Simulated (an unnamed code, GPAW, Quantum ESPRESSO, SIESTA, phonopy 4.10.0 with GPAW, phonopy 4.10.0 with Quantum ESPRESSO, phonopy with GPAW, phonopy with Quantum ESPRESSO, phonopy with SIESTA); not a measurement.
**CaTa (Pm-3m): frozen phonons in the unit cell**

Aim: the zone-centre modes of CaTa (Pm-3m) from the forces on displaced atoms, in more than one program.

Calculated with Quantum ESPRESSO 7.5; DFT PBE, scalar-relativistic, plane waves, JTH PAW pseudopotentials (first level).

Most raw output is cut from this account.

The structure was built from a prototype and need not be the compound's stable phase.

### Step 1. The structure

Symmetry: Pm-3m, No. 221, cubic system. Conventional cell: a = 3.849 Å, b = 3.849 Å, c = 3.849 Å, α = 90.00°, β = 90.00°, γ = 90.00°. Ca has 8 Ta at 3.33 Å nearest. Ta has 8 Ca at 3.33 Å nearest. Farther neighbours are not listed.

### Step 2. A first look

A cheap run with smearing and empty bands tells whether the crystal has a gap, which sets the smearing width and the k meshes later on.

This step: DFT PBE, scalar-relativistic, plane waves, PAW; PAW set soft_1 (unnamed code).

The input, input.yaml:

```yaml
crystal:
  lattice:
    - [3.84850113, 0.0, 0.0]
    - [0.0, 3.84850113, 0.0]
    - [0.0, 0.0, 3.84850113]
  atoms:
    - { symbol: Ca, position: [0.0, 0.0, 0.0] }
    - { symbol: Ta, position: [0.5, 0.5, 0.5] }
kpoints:
  mp_grid: { grid: [6, 6, 6] }
hamiltonian:
  xc: pbe
  pseudopotentials: { kind: paw, paw: { folder: soft_1 } }
scf:
  occupations: { method: gaussian, width: 0.1 }
output:
  forces: true
  stress: true
  eigenvalues: true
```

Launch:

```sh
dft run input.yaml --threads 4 --pin off --max-ram 9216MiB --backend cpu --events-out ev --progress --plain --runs-dir out
```

It took 0.46 s on 4 threads of Arm Neoverse V1, shared host; peak memory 0.3 GiB; 1.4 s of CPU time.

Numbers from this step:

| Quantity | Value |
| --- | --- |
| pressure | -6.437 GPa |
| volume per atom | 28.50 Å³ |
| gap on the k-mesh | 0 eV |

No gap opens on this mesh, so smearing is kept; the start stands at -6.4 GPa.

### Step 3. Relaxing the cell, Quantum ESPRESSO PBE

A level has its own equilibrium cell, which is sought here; levels that aren't relaxed below take the first one's cell. Plane waves with JTH PAW potentials: the basis doesn't move with the atoms and converges with the cutoff.

This step: DFT PBE, scalar-relativistic, plane waves, JTH PAW pseudopotentials (Quantum ESPRESSO 7.5).

The input, relax.py:

```python
import os
import numpy as np
from ase.io import read, write
from ase.calculators.espresso import Espresso, EspressoProfile
from ase.constraints import FixSymmetry
from ase.optimize import BFGS
from ase.filters import FrechetCellFilter

def calculator(label):
    return Espresso(profile=EspressoProfile(command='mpirun -n 4 pw.x -nk 4', pseudo_dir=os.path.abspath('pseudo')), directory=label,
                    pseudopotentials={'Ca': 'Ca.upf', 'Ta': 'Ta.upf'}, kpts=(12, 12, 12),
                    input_data=dict(ecutwfc=54.0, ecutrho=270.0, occupations='smearing', smearing='fd', degauss=0.00735, conv_thr=1e-10,
                                    mixing_beta=0.7, electron_maxstep=200, tprnfor=True, tstress=True, disk_io='none'))

atoms = read('POSCAR')
atoms.set_constraint(FixSymmetry(atoms, symprec=1e-3))
atoms.calc = calculator('relax')
opt = BFGS(FrechetCellFilter(atoms), trajectory='relax.traj')
if not opt.run(fmax=0.002, steps=80):
    raise RuntimeError('relaxation not converged')
print('cell', atoms.cell.cellpar().round(4), 'volume per atom', round(atoms.get_volume() / len(atoms), 4))
```

The input, POSCAR:

```
Ca Ta
 1.0000000000000000
     3.8485011299999998    0.0000000000000000    0.0000000000000000
     0.0000000000000000    3.8485011299999998    0.0000000000000000
     0.0000000000000000    0.0000000000000000    3.8485011299999998
 Ca  Ta 
   1   1
Direct
  0.0000000000000000  0.0000000000000000  0.0000000000000000
  0.4999999999999999  0.4999999999999999  0.4999999999999999
```

Launch:

```sh
python relax.py
```

Step by step:

| step | energy less that of the first step (eV) | volume (Å³) |
| --- | --- | --- |
| 1 | 0.0000 | 57.00 |
| 2 | -0.0575 | 55.54 |
| 3 | -0.1836 | 48.06 |
| 4 | -0.1874 | 49.09 |
| 5 | -0.1874 | 49.00 |

| conventional cell, symmetrised | before | after | change |
| --- | --- | --- | --- |
| a (Å) | 3.849 | 3.659 | -4.9 % |
| b (Å) | 3.849 | 3.659 | -4.9 % |
| c (Å) | 3.849 | 3.659 | -4.9 % |
| volume (Å³/atom) | 28.50 | 24.50 | -14.0 % |

The relaxed structure:

```
Ca Ta
1.0
     3.65930    0.00000    0.00000
     0.00000    3.65930    0.00000
     0.00000    0.00000    3.65930
Ca Ta
1 1
Direct
  0.00000 0.00000 0.00000
  0.50000 0.50000 0.50000
```

Numbers from this step:

```
volume per atom : 24.50 Å³
```

The cutoff is raised for this step, since the stress converges more slowly than the forces and a low one would shrink the cell.

### Step 4. Forces on displaced atoms, Quantum ESPRESSO PBE (own cell)

At the zone centre all cells move alike, so single atoms of the unit cell are moved, by 0.02 Å along the few directions that symmetry leaves unlike.

The input, forces.py:

```python
import os
import numpy as np
from ase.io import read, write
from ase.calculators.espresso import Espresso, EspressoProfile
from glob import glob

def calculator(label):
    return Espresso(profile=EspressoProfile(command='mpirun -n 4 pw.x -nk 4', pseudo_dir=os.path.abspath('pseudo')), directory=label,
                    pseudopotentials={'Ca': 'Ca.upf', 'Ta': 'Ta.upf'}, kpts=(12, 12, 12),
                    input_data=dict(ecutwfc=40.0, ecutrho=200.0, occupations='smearing', smearing='fd', degauss=0.00735, conv_thr=1e-10,
                                    mixing_beta=0.7, electron_maxstep=200, tprnfor=True, tstress=False, disk_io='none'))

forces = []
for name in sorted(glob('POSCAR-*')):
    atoms = read(name, format='vasp')
    atoms.calc = calculator(name.replace('POSCAR', 'disp'))
    forces.append(atoms.get_forces())
    print(name, 'energy', round(atoms.get_potential_energy(), 6), 'eV  largest force', round(float(abs(forces[-1]).max()), 5), 'eV/A', flush=True)
np.save('forces.npy', np.array(forces))
```

The input, POSCAR:

```
Ca Ta
 1.0000000000000000
     3.6593027999999985    0.0000000000000000    0.0000000000000000
     0.0000000000000000    3.6593027999999985    0.0000000000000000
     0.0000000000000000    0.0000000000000000    3.6593027999999985
 Ca  Ta 
   1   1
Direct
  0.0000000000000000  0.0000000000000000  0.0000000000000000
  0.5000000000000000  0.5000000000000000  0.5000000000000000
```

The input, displace.py:

```python
import phonopy
from phonopy.interface.calculator import read_crystal_structure, write_supercells_with_displacements

cell, info = read_crystal_structure('POSCAR', interface_mode='vasp')
ph = phonopy.Phonopy(cell, supercell_matrix=[1, 1, 1], primitive_matrix='P')
ph.generate_displacements(distance=0.02)
write_supercells_with_displacements('vasp', ph.supercell, ph.supercells_with_displacements)
ph.save('phonopy_disp.yaml')
print(len(ph.supercells_with_displacements), 'displaced supercells of', len(ph.supercell), 'atoms')
```

Launch:

```sh
python displace.py
python forces.py
```

The largest force component is 0.099 eV/Å. The forces are taken at 40 Ry, well under the cutoff of the relaxation, so they carry a larger basis error.

### Step 5. From forces to phonons, Quantum ESPRESSO PBE (own cell)

Forces over shifts give the constants, symmetry fills in the rest, and the drift of the forces is removed so that the acoustic modes vanish at Γ.

The input, phonons.py:

```python
import numpy as np
import phonopy

ph = phonopy.load('phonopy_disp.yaml', produce_fc=False, is_nac=False)
f = np.load('forces.npy')
ph.forces = f - f.mean(axis=1, keepdims=True)
ph.produce_force_constants()
ph.symmetrize_force_constants()
ph.run_qpoints([[0, 0, 0]])
print('THz', np.round(ph.qpoints.frequencies[0], 3))
ph.set_irreps([0, 0, 0], degeneracy_tolerance=0.05)
ph.show_irreps()
```

Launch:

```sh
python phonons.py
```

Numbers from this step:

* highest optical zone-centre mode (no LO-TO term): 201.9 cm⁻¹
* lowest optical zone-centre mode: 201.9 cm⁻¹

No LO-TO term; unit eigenvectors of the mass-weighted matrix. Modes at Γ, with each element's share of the kinetic energy:

| mode | frequency (cm⁻¹) | symmetry | Ca % | Ta % |
| --- | --- | --- | --- | --- |
| 1 | 0.0 | T1u | 18 | 82 |
| 2 | 0.0 | T1u | 18 | 82 |
| 3 | 0.0 | T1u | 18 | 82 |
| 4 | 201.9 | T1u | 82 | 18 |
| 5 | 201.9 | T1u | 82 | 18 |
| 6 | 201.9 | T1u | 82 | 18 |

Displacements in mode 5 (201.9 cm⁻¹), the largest set to 1:
```
Ca1  0.00  0.00  1.00
Ta2  0.00  0.00 -0.22
```

The lowest optical mode at Γ lies at 202 cm⁻¹.

### Step 6. The level's own cell, GPAW PBE

A level has its own equilibrium cell, which is sought here; levels that aren't relaxed below take the first one's cell. Plane waves don't move with the atoms and converge with the cutoff; the PAW setups add fixed atomic parts.

This step: DFT PBE, scalar-relativistic, plane waves, GPAW PAW setups (GPAW 26.7.0).

The input, relax.py:

```python
import os
import numpy as np
from ase.io import read, write
from gpaw import GPAW, PW, FermiDirac
from ase.constraints import FixSymmetry
from ase.optimize import BFGS
from ase.filters import FrechetCellFilter

def calculator(label):
    return GPAW(mode=PW(650), xc='PBE', kpts={'size': (12, 12, 12), 'gamma': True}, occupations=FermiDirac(0.1),
                convergence={'forces': 1e-4, 'density': 1e-7}, maxiter=200, txt=label + '.txt')

atoms = read('POSCAR')
atoms.set_constraint(FixSymmetry(atoms, symprec=1e-3))
atoms.calc = calculator('relax')
opt = BFGS(FrechetCellFilter(atoms), trajectory='relax.traj')
if not opt.run(fmax=0.002, steps=80):
    raise RuntimeError('relaxation not converged')
print('cell', atoms.cell.cellpar().round(4), 'volume per atom', round(atoms.get_volume() / len(atoms), 4))
```

POSCAR is that of step 4.

Launch:

```sh
mpirun -n 4 gpaw python relax.py
```

The steps of the relaxation:

| step | energy less that of the first step (eV) | volume (Å³) |
| --- | --- | --- |
| 1 | 0.0000 | 49.00 |
| 2 | -0.0002 | 49.07 |
| 3 | -0.0006 | 49.37 |

| conventional cell, symmetrised | before | after | change |
| --- | --- | --- | --- |
| a (Å) | 3.659 | 3.669 | +0.3 % |
| b (Å) | 3.659 | 3.669 | +0.3 % |
| c (Å) | 3.659 | 3.669 | +0.3 % |
| volume (Å³/atom) | 24.50 | 24.69 | +0.8 % |

Final coordinates:

```
Ca Ta
1.0
     3.66855    0.00000    0.00000
     0.00000    3.66855    0.00000
     0.00000    0.00000    3.66855
Ca Ta
1 1
Cartesian
  0.0000 0.0000 0.0000
  1.8343 1.8343 1.8343
```

Worked out from the results:

| Item | Value |
| --- | --- |
| volume per atom | 24.69 Å³ |

Its volume is 0.8 % above that of the first level. The cutoff is raised for this step, since the stress converges more slowly than the forces and a low one would shrink the cell.

### Step 7. Displaced cells, GPAW PBE (own cell)

The input, forces.py:

```python
import os
import numpy as np
from ase.io import read, write
from gpaw import GPAW, PW, FermiDirac
from glob import glob
from ase.parallel import parprint, world

def calculator(label):
    return GPAW(mode=PW(500), xc='PBE', kpts={'size': (12, 12, 12), 'gamma': True}, occupations=FermiDirac(0.1),
                convergence={'forces': 1e-4, 'density': 1e-7}, maxiter=200, txt=label + '.txt')

forces = []
for name in sorted(glob('POSCAR-*')):
    atoms = read(name, format='vasp')
    atoms.calc = calculator(name.replace('POSCAR', 'disp'))
    forces.append(atoms.get_forces())
    parprint(name, 'energy', round(atoms.get_potential_energy(), 6), 'eV  largest force', round(float(abs(forces[-1]).max()), 5), 'eV/A', flush=True)
if world.rank == 0:
    np.save('forces.npy', np.array(forces))
```

The input, POSCAR:

```
Ca Ta
 1.0000000000000000
     3.6685454999999982    0.0000000000000000    0.0000000000000000
     0.0000000000000000    3.6685454999999982    0.0000000000000000
     0.0000000000000000    0.0000000000000000    3.6685454999999982
 Ca  Ta 
   1   1
Direct
  0.0000000000000000  0.0000000000000000  0.0000000000000000
  0.5000000000000000  0.5000000000000000  0.5000000000000000
```

displace.py is that of step 4.

Launch:

```sh
python displace.py
mpirun -n 4 gpaw python forces.py
```

Numbers from this step:

```yaml
net_force_left_over_by_displaced_cell: 3.00e-5, 0 eV/Å
```

The largest force component is 0.097 eV/Å.

### Step 8. Force constants by phonopy, GPAW PBE (own cell)

phonons.py is that of step 5.

Launch:

```sh
python phonons.py
```

Numbers from this step:

| Quantity | Value |
| --- | --- |
| highest optical zone-centre mode (no LO-TO term) | 200.9 cm⁻¹ |
| lowest optical zone-centre mode | 200.9 cm⁻¹ |

No LO-TO term; unit eigenvectors of the mass-weighted matrix. The modes at Γ (shares of kinetic energy by element, %):

| mode | frequency (cm⁻¹) | symmetry | Ca % | Ta % |
| --- | --- | --- | --- | --- |
| 1 | 0.0 | T1u | 18 | 82 |
| 2 | 0.0 | T1u | 18 | 82 |
| 3 | 0.0 | T1u | 18 | 82 |
| 4 | 200.9 | T1u | 82 | 18 |
| 5 | 200.9 | T1u | 82 | 18 |
| 6 | 200.9 | T1u | 82 | 18 |

The highest optical mode goes from 201.9 cm⁻¹ in the first level to 200.9 cm⁻¹, in a cell 0.8 % larger.

### Step 9. Side by side: Quantum ESPRESSO PBE JTH PAW 40 (own cell) and GPAW PBE 500 (own cell)

Modes are matched by rank at each shared wavevector, so modes of unlike symmetry can be paired where their order differs.

Worked out from the results:

* root-mean-square difference: 1.07 cm⁻¹
* largest difference: 1.07 cm⁻¹

Mode numbers are those of the first run; the acoustic modes at Γ are left out. Frequencies side by side, by row:

| q (reciprocal lattice) | mode | Quantum ESPRESSO PBE JTH PAW 40 (own cell) (cm⁻¹) | GPAW PBE 500 (own cell) (cm⁻¹) |
| --- | --- | --- | --- |
| 0 0 0 | 4 | 201.9 | 200.9 |
| 0 0 0 | 5 | 201.9 | 200.9 |
| 0 0 0 | 6 | 201.9 | 200.9 |

The largest difference on the solved modes is 1.07 cm⁻¹, 0.53 % of the first level's highest frequency.

### Step 10. The level's own cell, SIESTA PBE TZP

A level has its own equilibrium cell, which is sought here; levels that aren't relaxed below take the first one's cell. Strictly confined atomic orbitals (TZP) keep the basis small; forces then carry an error of the basis and a ripple from the real-space grid.

This step: DFT PBE, numerical atomic orbitals (TZP), PseudoDojo norm-conserving pseudopotentials converted to PSML (SIESTA 5.4.2).

The input, relax.py:

```python
import os
import numpy as np
from ase.io import read, write
from ase.units import Rydberg
from ase.calculators.siesta import Siesta
from ase.calculators.siesta.parameters import Species
from ase.constraints import FixSymmetry
from ase.optimize import BFGS
from ase.filters import FrechetCellFilter

def calculator(label):
    return Siesta(label='siesta', directory=label, command='mpirun -n 4 siesta < PREFIX.fdf > PREFIX.out', xc='PBE', basis_set='TZP',
                  energy_shift=0.01 * Rydberg, mesh_cutoff=800 * Rydberg, spin='non-polarized', pseudo_path=os.path.abspath('pseudo'), symlink_pseudos=True,
                  species=[Species(symbol=e, basis_set='TZP', pseudopotential=e + '.psml') for e in ['Ca', 'Ta']],
                  fdf_arguments={'kgrid.MonkhorstPack': ['12 0 0 0.0', '0 12 0 0.0', '0 0 12 0.0'], 'SCF.DM.Tolerance': 1e-6, 'MaxSCFIterations': 200, 'SCF.MustConverge': True,
                                 'ElectronicTemperature': '0.1 eV', 'SCF.Mixer.Weight': 0.2, 'SCF.Mixer.History': 8, 'Diag.ParallelOverK': True,
                                 'Grid.CellSampling': ['0.5 0.5 0.0', '0.5 0.0 0.5', '0.0 0.5 0.5']})

atoms = read('POSCAR')
atoms.set_constraint(FixSymmetry(atoms, symprec=1e-3))
atoms.calc = calculator('relax')
opt = BFGS(FrechetCellFilter(atoms), trajectory='relax.traj')
if not opt.run(fmax=0.002, steps=80):
    raise RuntimeError('relaxation not converged')
print('cell', atoms.cell.cellpar().round(4), 'volume per atom', round(atoms.get_volume() / len(atoms), 4))
```

The input, POSCAR:

```
Ca Ta
 1.0000000000000000
     3.6593027999999985    0.0000000000000000    0.0000000000000000
     0.0000000000000000    3.6593027999999985    0.0000000000000000
     0.0000000000000000    0.0000000000000000    3.6593027999999985
 Ca  Ta 
   1   1
Direct
  0.0000000000000000  0.0000000000000000  0.0000000000000000
  0.5000000000000000  0.5000000000000000  0.5000000000000000
```

Launch:

```sh
python relax.py
```

Relaxation path:

| step | energy less that of the first step (eV) | volume (Å³) |
| --- | --- | --- |
| 1 | 0.0000 | 49.00 |
| 2 | -0.0653 | 50.41 |
| 3 | -0.1529 | 54.87 |
| 4 | -0.1532 | 55.15 |
| 5 | -0.1532 | 55.17 |

| conventional cell, symmetrised | before | after | change |
| --- | --- | --- | --- |
| a (Å) | 3.659 | 3.807 | +4.0 % |
| b (Å) | 3.659 | 3.807 | +4.0 % |
| c (Å) | 3.659 | 3.807 | +4.0 % |
| volume (Å³/atom) | 24.50 | 27.59 | +12.6 % |

Final coordinates:

```
Ca Ta
1.0
     3.80695    0.00000    0.00000
     0.00000    3.80695    0.00000
     0.00000    0.00000    3.80695
Ca Ta
1 1
Direct
  0.00000 0.00000 0.00000
  0.50000 0.50000 0.50000
```

Worked out from the results:

```
volume per atom : 27.59 Å³
```

Its volume is 12.6 % above that of the first level, more than one functional should allow: the basis or the potentials of one of the two are at fault.

[end of part 1 of 2]

[Host names and launcher messages were left out of these logs when they were recorded.]

[Logs are printed without paths, hosts, clocks, repeated set-up lines and the standing remarks that a program may print on its own settings, such as how far it seeks lower states.]

[Hosts, paths, dates, database ids (printed as entryN), source tags and the programs' standing remarks are cut or masked in the printed files.]
